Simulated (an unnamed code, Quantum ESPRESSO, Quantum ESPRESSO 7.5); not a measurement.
# Band offsets of the CdSe/GaSb(110) superlattice, 5 + 5 layers, a = 6.086 Å

Wanted: the band alignment of the CdSe/GaSb(110) superlattice, 5 + 5 layers, a = 6.086 Å.

Method: plane-wave DFT, LDA, GBRV ultrasoft pseudopotentials (cross-check by the unnamed code with PAW datasets), in Quantum ESPRESSO 7.5.

## Step 1: Starting point

The cell holds 20 atoms: 5 Cd, 5 Se, 5 Ga and 5 Sb. Its edges and angles: a = 6.086 Å, b = 4.303 Å, c = 21.517 Å, α = 90.0°, β = 90.0°, γ = 90.0°. Regions: CdSe, 10 atoms (5 Cd and 5 Se); GaSb, 10 atoms (5 Ga and 5 Sb). The structure's axis is c.

## Step 2: The superlattice in the unnamed code, atoms held

The atoms stay on the ideal cubic sites, so that each half of the superlattice is the very crystal whose bulk edges are computed below.

input.yaml

```yaml
crystal:
  lattice:
    - [6.086, 0.0, 0.0]
    - [0.0, 4.3034518703, 0.0]
    - [0.0, 0.0, 21.5172593515]
  atoms:
    - { symbol: Cd, position: [0.0, 0.0, 0.0] }
    - { symbol: Se, position: [0.25, 0.5, 0.0] }
    - { symbol: Cd, position: [0.5, 0.5, 0.1] }
    - { symbol: Se, position: [0.75, 0.0, 0.1] }
    - { symbol: Cd, position: [0.0, 0.0, 0.2] }
    - { symbol: Se, position: [0.25, 0.5, 0.2] }
    - { symbol: Cd, position: [0.5, 0.5, 0.3] }
    - { symbol: Se, position: [0.75, 0.0, 0.3] }
    - { symbol: Cd, position: [0.0, 0.0, 0.4] }
    - { symbol: Se, position: [0.25, 0.5, 0.4] }
    - { symbol: Ga, position: [0.5, 0.5, 0.5] }
    - { symbol: Sb, position: [0.75, 0.0, 0.5] }
    - { symbol: Ga, position: [0.0, 0.0, 0.6] }
    - { symbol: Sb, position: [0.25, 0.5, 0.6] }
    - { symbol: Ga, position: [0.5, 0.5, 0.7] }
    - { symbol: Sb, position: [0.75, 0.0, 0.7] }
    - { symbol: Ga, position: [0.0, 0.0, 0.8] }
    - { symbol: Sb, position: [0.25, 0.5, 0.8] }
    - { symbol: Ga, position: [0.5, 0.5, 0.9] }
    - { symbol: Sb, position: [0.75, 0.0, 0.9] }
kpoints:
  mp_grid: { grid: [6, 8, 1] }
hamiltonian:
  xc: lda
scf:
  occupations: { method: fermi_dirac, width: 0.02 }
  convergence: { dr2_threshold: 1.0e-08 }
output:
  eigenvalues: true
  write_potential: true
  write_density: true
  volumetric_format: npy
checkpoint:
  write: relax.run
  compress: false
  write_wavefunctions: false
```

Run with:

```
$ dft run input.yaml --threads 4 --pin off --max-ram 16384MiB --backend cpu --events-out ev --progress --plain --runs-dir out
```

Numbers of over 12 decimals in the logs are rounded to 6 here.

The program printed:

```text
Engine: dft, aarch64-unknown-linux-gnu
Pseudopotentials: kind: paw
Pseudopotential: Cd, paw, valence charge 20, recommended cutoff 420 eV (normal), Cd.paw
Pseudopotential: Se, paw, valence charge 16, recommended cutoff 420 eV (normal), Se.paw
Pseudopotential: Ga, paw, valence charge 13, recommended cutoff 420 eV (normal), Ga.paw
Pseudopotential: Sb, paw, valence charge 15, recommended cutoff 420 eV (normal), Sb.paw
Functional definition: SPW92
  exchange = slater_x
  correlation = pw_c
Crystal: 20 atoms, lattice volume = 563.554 Å³
Basis set: ecut = 420 eV, 11013 PW (Γ)
Bands: 192, of which v1, the nominal top of the filled ones, is band 160 counted from 1 (159 counted from 0)
Symmetry: 4 space group operations
Space group: Pmm2 (ITA 25), of the structure as read, at distance tolerance 8.3e-5 Å
k-points: 20 of 48 (time reversal used)
Non-local potential: Cd, projectors of the file, l = 0: 3, l = 1: 2, l = 2: 2, l = 3: 1
Non-local potential: Se, projectors of the file, l = 0: 2, l = 1: 2, l = 2: 3, l = 3: 1
Non-local potential: Ga, projectors of the file, l = 0: 2, l = 1: 2, l = 2: 3, l = 3: 1
Non-local potential: Sb, projectors of the file, l = 0: 2, l = 1: 2, l = 2: 2, l = 3: 2
PAW form: soft (Blöchl's): semilocal exchange-correlation on the pseudo side does not see the compensation charge
PAW frozen core: Cd, regenerated for the run's functional, and the local potential with it (the file was generated under x = pbe(κ = 0.804, μ = 0.219515), c = pbe(β = 0.066725))
PAW frozen core: Se, regenerated for the run's functional, and the local potential with it (the file was generated under x = pbe(κ = 0.804, μ = 0.219515), c = pbe(β = 0.066725))
PAW frozen core: Ga, regenerated for the run's functional, and the local potential with it (the file was generated under x = pbe(κ = 0.804, μ = 0.219515), c = pbe(β = 0.066725))
PAW frozen core: Sb, regenerated for the run's functional, and the local potential with it (the file was generated under x = pbe(κ = 0.804, μ = 0.219515), c = pbe(β = 0.066725))
PAW one-centre angular grid: Cd, 590 points (default); XC on 64 Gauss nodes
PAW one-centre angular grid: Se, 590 points (default); XC on 64 Gauss nodes
PAW one-centre angular grid: Ga, 590 points (default); XC on 64 Gauss nodes
PAW one-centre angular grid: Sb, 590 points (default); XC on 64 Gauss nodes
Initial density: superposition of atomic densities (neutral atoms: chi_scale 0, normalization atom), corrected by the library's trained network
Initial wavefunctions: pseudopotential atomic-orbital guess
Functional: x = slater, c = lda
SCF iter   1: F=—  HF=-117725.943052 eV  |F-HF|=—  |Δ(HF+E_count)|=         —  Δρ=6.68e-3  dr2=1.63e-1  ethr=1.77e-3  ⟨swp⟩=6.0  Hψ=13572  notcnv=0  defer=22
preconditioner: auto → Resta (q_TF=auto, 2.483 Å⁻¹)  ε∞=3.7  [insulator: Δε(μ)=0.135 eV  Ē_g=12.678 eV  σ=0.020 eV  W_gap=0.93  n_scr=134 (ndim 8)  ℏωp=21.0 eV  f_vac=0.146  D(μ)=0.13/eV (n_scr^D=0)  ε∞_Penn≈3.7]
SCF iter   2: F=—  HF=-117725.898372 eV  |F-HF|=—  |Δ(HF+E_count)|=   4.47e-2  Δρ=2.81e-3  dr2=2.85e-2  ethr=5.10e-5  ⟨swp⟩=2.9  Hψ=7571  notcnv=0  defer=515
SCF iter   3: F=—  HF=-117725.893559 eV  |F-HF|=—  |Δ(HF+E_count)|=   4.81e-3  Δρ=9.43e-4  dr2=5.51e-3  ethr=8.90e-6  ⟨swp⟩=2.1  Hψ=4201  notcnv=0  defer=515
SCF iter   4: F=—  HF=-117725.893212 eV  |F-HF|=—  |Δ(HF+E_count)|=   3.47e-4  Δρ=2.82e-4  dr2=1.62e-3  ethr=1.72e-6  ⟨swp⟩=2.0  Hψ=5219  notcnv=0  defer=515
SCF iter   5: F=—  HF=-117725.893130 eV  |F-HF|=—  |Δ(HF+E_count)|=   8.18e-5  Δρ=1.05e-4  dr2=1.00e-4  ethr=5.08e-7  ⟨swp⟩=2.0  Hψ=3737  notcnv=0  defer=515
SCF iter   6: F=—  HF=-117725.893147 eV  |F-HF|=—  |Δ(HF+E_count)|=   1.75e-5  Δρ=4.33e-5  dr2=1.59e-5  ethr=3.13e-8  ⟨swp⟩=2.0  Hψ=5099  notcnv=0  defer=515
SCF iter   7: F=—  HF=-117725.893144 eV  |F-HF|=—  |Δ(HF+E_count)|=   3.10e-6  Δρ=2.17e-5  dr2=2.81e-6  ethr=4.98e-9  ⟨swp⟩=2.0  Hψ=5640  notcnv=0  defer=515
SCF iter   8: F=—  HF=-117725.893144 eV  |F-HF|=—  |Δ(HF+E_count)|=   5.03e-7  Δρ=5.52e-6  dr2=2.23e-7  ethr=8.79e-10  ⟨swp⟩=2.0  Hψ=5125  notcnv=0  defer=515
SCF iter   9: F=—  HF=-117725.893144 eV  |F-HF|=—  |Δ(HF+E_count)|=   1.15e-7  Δρ=1.60e-6  dr2=2.03e-8  ethr=6.98e-11  ⟨swp⟩=2.0  Hψ=5120  notcnv=0  defer=515
SCF iter  10: F=-117725.893144 eV  HF=-117725.893144 eV  |F-HF|=3.46e-9  |Δ(HF+E_count)|=   5.95e-9  Δρ=7.04e-7  dr2=3.48e-9  ethr=3.13e-12  ⟨swp⟩=9.2  Hψ=15866  notcnv=0
SCF 1 converged in 10 iterations: F = -117725.893144 eV  dr2 = 3.48e-9
  greatest PAW one-centre occupation: 1.000 electrons in one spin orbital (limit 2), on the Cd atom at site 8 (counted from 0), in its partial waves of l = 0
SCF converged after 10 iterations
Free energy (F): -117725.893144 eV
Harris-Foulkes:  -117725.893144 eV  (|F-HF|=3.46e-9)
Internal energy: -117725.892918 eV  (E = F + TS)
E sigma→0 (E₀):  -117725.893031 eV
Entropy (-TS):   -0.000226 eV (-0.011 meV/atom)
Fermi energy:    7.636788 eV
--- Per-component energies (eV) ---
  E_band       = -5861.796781
  E_kinetic    = 4746.914165
  E_local      = -56669.151535  (includes V_loc(G=0)·N_el)
  E_nonlocal   = 1224.213656
  E_hartree    = 26702.586301
  E_xc         = -2428.109912
  E_vxc        = -2378.101516  (∫ρ·V_xc dr)
  E_paw        = -60571.631467  (= ΣΔE_a)
  E_vpaw       = -6190.842414  (= ΣTr[D̂ρ^β])
  E_aug_tail   = -0.003684  (compensation charges beyond the density's cutoff)
  E_ewald      = -30757.066614
  E_core_change = 26.356173  (= ΣΔE_core)
  E_smearing   = -0.000226  (= −TS)
  E_closure    = 0.000000  (closes the sum)
  Σ components = -117725.893144   (vs F -117725.893144, Δ=0.00e0)
--- Band table (eV; the first three rows and the last of 20) ---
  k-point 0: bands = [... 156 lower, 7.3587, 7.4035, 7.4297, 7.5672, 7.7062, 8.8831, 8.9647, 9.1470, ... 28 higher]
  k-point 1: bands = [... 156 lower, 6.6518, 6.7380, 7.2247, 7.4349, 8.3997, 9.2571, 9.5358, 9.5865, ... 28 higher]
  k-point 2: bands = [... 156 lower, 6.1993, 6.2123, 6.5399, 7.2687, 8.8882, 9.2031, 9.4864, 9.6349, ... 28 higher]
  k-point 19: bands = [... 156 lower, 6.1981, 6.3834, 6.6017, 6.7888, 8.1303, 8.8013, 9.4481, 9.8914, ... 28 higher]
```

Elapsed: 1.9 min, on 4 threads of Arm Neoverse V1, shared host; peak memory 3.2 GiB; 7.4 min of CPU time.

This step gave:

```
free energy             : -117725.8931 eV
energy at zero smearing : -117725.8930 eV
Fermi energy            : 7.637 eV
gap by band count       : 0.1390 eV
symmetry operations     : 4
```

## Step 3: SCF with pw.x of bulk CdSe

Each bulk is run alone at the common lattice constant, to place its band edges against its own mean potential.

Level of this step: plane-wave DFT, LDA, GBRV ultrasoft pseudopotentials (Quantum ESPRESSO 7.5).

System of this step: CdSe, zinc blende at a = 6.086 Å. Symmetry: F-43m, No. 216, cubic system. The conventional cell has a = 6.086 Å, b = 6.086 Å, c = 6.086 Å, α = 90.00°, β = 90.00°, γ = 90.00°. Nearest to Cd lie 4 Se at 2.64 Å. Se has 4 Cd at 2.64 Å nearest. Farther neighbours and most contacts between anions are not listed.

a.in

```
&control
  prefix = 'a'
  outdir = './out'
  pseudo_dir = './pseudo'
  calculation = 'scf'
  tprnfor = .true.
/
&system
  ibrav = 0
  nat = 4
  ntyp = 2
  ecutwfc = 40
  ecutrho = 200
  occupations = 'smearing'
  smearing = 'fd'
  degauss = 0.002
/
&electrons
  conv_thr = 1e-07
  mixing_beta = 0.5
  electron_maxstep = 120
/
ATOMIC_SPECIES
  Cd  112.4140  cd_lda_v1.uspp.F.UPF
  Se  78.9710  se_lda_v1.uspp.F.UPF
CELL_PARAMETERS angstrom
  6.08600000000000 0.00000000000000 0.00000000000000
  0.00000000000000 4.30345187030133 0.00000000000000
  0.00000000000000 0.00000000000000 4.30345187030133
ATOMIC_POSITIONS crystal
  Cd  0.000000000000 0.000000000000 0.000000000000
  Se  0.250000000000 0.500000000000 0.000000000000
  Cd  0.500000000000 0.500000000000 0.500000000000
  Se  0.750000000000 0.000000000000 0.500000000000
K_POINTS automatic
  6 8 8 0 0 0
```

Run with:

```
$ OMP_NUM_THREADS=1 mpirun -n 4 pw.x -nk 4 -in a.in > a.out
```

The program printed:

```text
Program PWSCF v.7.5 starts
[citation notice left out]

     Parallel version (MPI & OpenMP), running on       4 processor cores
     Number of MPI processes:                 4
     Threads/MPI process:                     1

     MPI processes distributed on     1 nodes
[...]
Current dimensions of program PWSCF are:
     Max number of different atomic species (ntypx) = 10
     Max number of k-points (npk) =  40000
     Max angular momentum in pseudopotentials (lmaxx) =  4
     Found identity + ( -0.5000 -0.5000 -0.5000) symmetry
     This is a supercell, fractional translations are disabled
     Message from routine setup:
     using ibrav=0 with symmetry is DISCOURAGED, use correct ibrav instead

     K-points division:     npool     =       4
     Subspace diagonalization in iterative solution of the eigenvalue problem:
     a serial algorithm will be used

     G-vector sticks info
     --------------------
     sticks:   dense  smooth     PW     G-vecs:    dense   smooth      PW
     Sum        1483    1199    349                36347    26083    4273

     Using Slab Decomposition

     bravais-lattice index     =            0
     lattice parameter (alat)  =      11.5009  a.u.
     unit-cell volume          =     760.6107 (a.u.)^3
     number of atoms/cell      =            4
     number of atomic types    =            2
     number of electrons       =        36.00
     number of Kohn-Sham states=           22
     kinetic-energy cutoff     =      40.0000  Ry
     charge density cutoff     =     200.0000  Ry
     scf convergence threshold =      1.0E-07
     mixing beta               =       0.5000
     number of iterations used =            8  plain     mixing
     Exchange-correlation= SLA  PZ   NOGX NOGC
                           (   1   1   0   0   0   0   0)

     celldm(1)=  11.500873  celldm(2)=   0.000000  celldm(3)=   0.000000
     celldm(4)=   0.000000  celldm(5)=   0.000000  celldm(6)=   0.000000

     crystal axes: (cart. coord. in units of alat)
               a(1) = (   1.000000   0.000000   0.000000 )
               a(2) = (   0.000000   0.707107   0.000000 )
               a(3) = (   0.000000   0.000000   0.707107 )

     reciprocal axes: (cart. coord. in units 2 pi/alat)
               b(1) = (  1.000000  0.000000  0.000000 )
               b(2) = (  0.000000  1.414214  0.000000 )
               b(3) = (  0.000000  0.000000  1.414214 )

     PseudoPot. # 1 for Cd read from file:
     ./pseudo/cd_lda_v1.uspp.F.UPF
     Pseudo is Ultrasoft + core correction, Zval = 12.0
     Generated by new atomic code, or converted to UPF format
     Using radial grid of  889 points,  6 beta functions with:
                l(1) =   0
                l(2) =   0
                l(3) =   1
                l(4) =   1
                l(5) =   2
                l(6) =   2
     Q(r) pseudized with  6 coefficients,  rinner =    1.000   1.000   1.000
                                                       1.000   1.000

     PseudoPot. # 2 for Se read from file:
     ./pseudo/se_lda_v1.uspp.F.UPF
     Pseudo is Ultrasoft + core correction, Zval =  6.0
     Generated by new atomic code, or converted to UPF format
     Using radial grid of  877 points,  6 beta functions with:
                l(1) =   0
                l(2) =   0
                l(3) =   1
                l(4) =   1
                l(5) =   2
                l(6) =   2
     Q(r) pseudized with  8 coefficients,  rinner =    1.300   1.300   1.300
                                                       1.300   1.300

     atomic species   valence    mass     pseudopotential
     Cd               12.00   112.41400     Cd( 1.00)
     Se                6.00    78.97100     Se( 1.00)

      8 Sym. Ops. (no inversion) found

   Cartesian axes

     site n.     atom                  positions (alat units)
         1        Cd     tau(   1) = (   0.0000000   0.0000000   0.0000000  )
         2        Se     tau(   2) = (   0.2500000   0.3535534   0.0000000  )
         3        Cd     tau(   3) = (   0.5000000   0.3535534   0.3535534  )
         4        Se     tau(   4) = (   0.7500000   0.0000000   0.3535534  )

     number of k points=    60  Fermi-Dirac smearing, width (Ry)=  0.0020
                       cart. coord. in units 2pi/alat
        k(    1) = (   0.0000000   0.0000000   0.0000000), wk =   0.0052083
        k(    2) = (   0.0000000   0.0000000   0.1767767), wk =   0.0208333
        k(    3) = (   0.0000000   0.0000000   0.3535534), wk =   0.0208333
        k(    4) = (   0.0000000   0.0000000   0.5303301), wk =   0.0208333
        k(    5) = (   0.0000000   0.0000000  -0.7071068), wk =   0.0104167
        k(    6) = (   0.0000000   0.1767767   0.1767767), wk =   0.0208333
        k(    7) = (   0.0000000   0.1767767   0.3535534), wk =   0.0416667
        k(    8) = (   0.0000000   0.1767767   0.5303301), wk =   0.0416667
        k(    9) = (   0.0000000   0.1767767  -0.7071068), wk =   0.0208333
        k(   10) = (   0.0000000   0.3535534   0.3535534), wk =   0.0208333
[...]
k(   60) = (  -0.5000000  -0.7071068  -0.7071068), wk =   0.0052083

     Dense  grid:    36347 G-vectors     FFT dimensions: (  54,  40,  40)

     Smooth grid:    26083 G-vectors     FFT dimensions: (  48,  36,  36)

     Check: negative core charge=   -0.000001

     Initial potential from superposition of free atoms

     starting charge      34.9998, renormalised to      36.0000

     negative rho (up, down):  3.728E-02 0.000E+00
     Starting wfcs are   26 randomized atomic wfcs

     Self-consistent Calculation

     iteration #  1     ecut=    40.00 Ry     beta= 0.50
     Davidson diagonalization with overlap
     ethr =  1.00E-02,  avg # of iterations =  2.4

     Threshold (ethr) on eigenvalues was too large:
     Diagonalizing with lowered threshold

     Davidson diagonalization with overlap
     ethr =  4.80E-04,  avg # of iterations =  2.0

     negative rho (up, down):  3.620E-02 0.000E+00

     total energy              =    -315.51660338 Ry
     estimated scf accuracy    <       0.17875786 Ry

     iteration #  2     ecut=    40.00 Ry     beta= 0.50
[...]
negative rho (up, down):  3.668E-02 0.000E+00

[...]
total energy              =    -315.56969809 Ry
     estimated scf accuracy    <       0.01581609 Ry

     iteration #  3     ecut=    40.00 Ry     beta= 0.50
[...]
negative rho (up, down):  3.700E-02 0.000E+00

[...]
total energy              =    -315.57108189 Ry
     estimated scf accuracy    <       0.00166070 Ry

     iteration #  4     ecut=    40.00 Ry     beta= 0.50
[...]
negative rho (up, down):  3.704E-02 0.000E+00

[...]
total energy              =    -315.57127993 Ry
     estimated scf accuracy    <       0.00014175 Ry

     iteration #  5     ecut=    40.00 Ry     beta= 0.50
[...]
negative rho (up, down):  3.708E-02 0.000E+00

[...]
total energy              =    -315.57134568 Ry
     estimated scf accuracy    <       0.00001150 Ry

     iteration #  6     ecut=    40.00 Ry     beta= 0.50
[...]
negative rho (up, down):  3.710E-02 0.000E+00

[...]
total energy              =    -315.57135548 Ry
     estimated scf accuracy    <       0.00000686 Ry

     iteration #  7     ecut=    40.00 Ry     beta= 0.50
[...]
negative rho (up, down):  3.710E-02 0.000E+00

[...]
total energy              =    -315.57135666 Ry
     estimated scf accuracy    <       0.00000024 Ry

     iteration #  8     ecut=    40.00 Ry     beta= 0.50
[...]
negative rho (up, down):  3.711E-02 0.000E+00

[...]
total energy              =    -315.57135704 Ry
     estimated scf accuracy    <       0.00000012 Ry

     iteration #  9     ecut=    40.00 Ry     beta= 0.50
[...]
negative rho (up, down):  3.710E-02 0.000E+00

[...]
End of self-consistent calculation

          k = 0.0000 0.0000 0.0000 (  3299 PWs)   bands (ev):

    -7.7120  -7.2055  -2.9250  -2.9250  -2.9250  -2.7381  -2.6594  -2.6594
    -2.5449  -2.5449  -2.4851  -2.1989   0.7989   3.0801   3.0801   4.9827
     4.9829   4.9829   5.2797   7.9168   8.5762  10.7569

          k = 0.0000 0.0000 0.1768 (  3253 PWs)   bands (ev):

    -7.6746  -7.2064  -2.9152  -2.9084  -2.8973  -2.7423  -2.6703  -2.6533
    -2.5485  -2.5429  -2.4939  -2.1600   0.8196   2.7940   3.1705   3.9775
     4.7889   4.9389   6.2040   8.1927   8.9517  10.5168

          k = 0.0000 0.0000 0.3536 (  3232 PWs)   bands (ev):

    -7.5751  -7.2164  -2.8875  -2.8699  -2.8047  -2.7644  -2.7015  -2.6156
    -2.5561  -2.5346  -2.5153  -2.1066   0.8547   2.3919   2.8802   3.4232
     4.2535   4.7966   7.1267   8.5025   9.9693  10.2905

          k = 0.0000 0.0000 0.5303 (  3228 PWs)   bands (ev):

    -7.4473  -7.2530  -2.8467  -2.8306  -2.7862  -2.7470  -2.6476  -2.5730
    -2.5605  -2.5385  -2.5046  -2.1592   0.9314   1.9414   2.4120   3.5380
     3.7863   4.5410   7.9294   8.7071  10.4692  10.4800

          k = 0.0000 0.0000-0.7071 (  3248 PWs)   bands (ev):

    -7.3309  -7.3309  -2.8044  -2.8044  -2.7979  -2.7979  -2.5625  -2.5625
    -2.5550  -2.5550  -2.3487  -2.3487   1.2663   1.2663   2.8590   2.8590
     4.1854   4.1854   8.5348   8.5348  10.6762  10.6762

          k = 0.0000 0.1768 0.1768 (  3243 PWs)   bands (ev):

    -7.6386  -7.2059  -2.8907  -2.8907  -2.8860  -2.7385  -2.6986  -2.6296
    -2.5567  -2.5361  -2.5036  -2.1300   0.8394   2.8801   2.8857   3.6318
     4.6326   4.6327   6.7408   8.6635   9.1261  10.0317

[...]
the Fermi energy is     5.1497 ev

!    total energy              =    -315.57135701 Ry
     estimated scf accuracy    <       0.00000004 Ry
     smearing contrib. (-TS)   =      -0.00000116 Ry
     internal energy E=F+TS    =    -315.57135585 Ry

     The total energy is F=E-TS. E is the sum of the following terms:
     one-electron contribution =     -82.90188324 Ry
     hartree contribution      =      67.45447856 Ry
     xc contribution           =    -136.52698992 Ry
     ewald contribution        =    -163.59696125 Ry

     convergence has been achieved in   9 iterations

     negative rho (up, down):  3.710E-02 0.000E+00

     Forces acting on atoms (cartesian axes, Ry/au):

     atom    1 type  1   force =     0.00000000    0.00000000    0.00000000
     atom    2 type  2   force =    -0.00000091    0.00000000    0.00000000
     atom    3 type  1   force =     0.00000000    0.00000000    0.00000000
     atom    4 type  2   force =     0.00000091    0.00000000    0.00000000

     Total force =     0.000001     Total SCF correction =     0.000004
     SCF correction compared to forces is large: reduce conv_thr to get better values

[...]
=------------------------------------------------------------------------------=
   JOB DONE.
=------------------------------------------------------------------------------=
```

Numbers from this step:

```
free energy  : -4293.5670 eV
Fermi energy : 5.150 eV
```

The run needed 9 iterations to bring the estimated error under 1e-07 Ry.

(Continued in part 2 of 7.)

[Logs are printed without paths, hosts, clocks, repeated set-up lines and the standing remarks that a program may print on its own settings, such as how far it seeks lower states.]

[Hosts, paths, dates, database ids (printed as entryN), source tags and the programs' standing remarks are cut or masked in the printed files.]

[Maps of the electrostatic potential energy from the unnamed code leave out the sawtooth potential of an applied field or a dipole correction, so their vacuum need not be flat; planar profiles and work functions include it.]
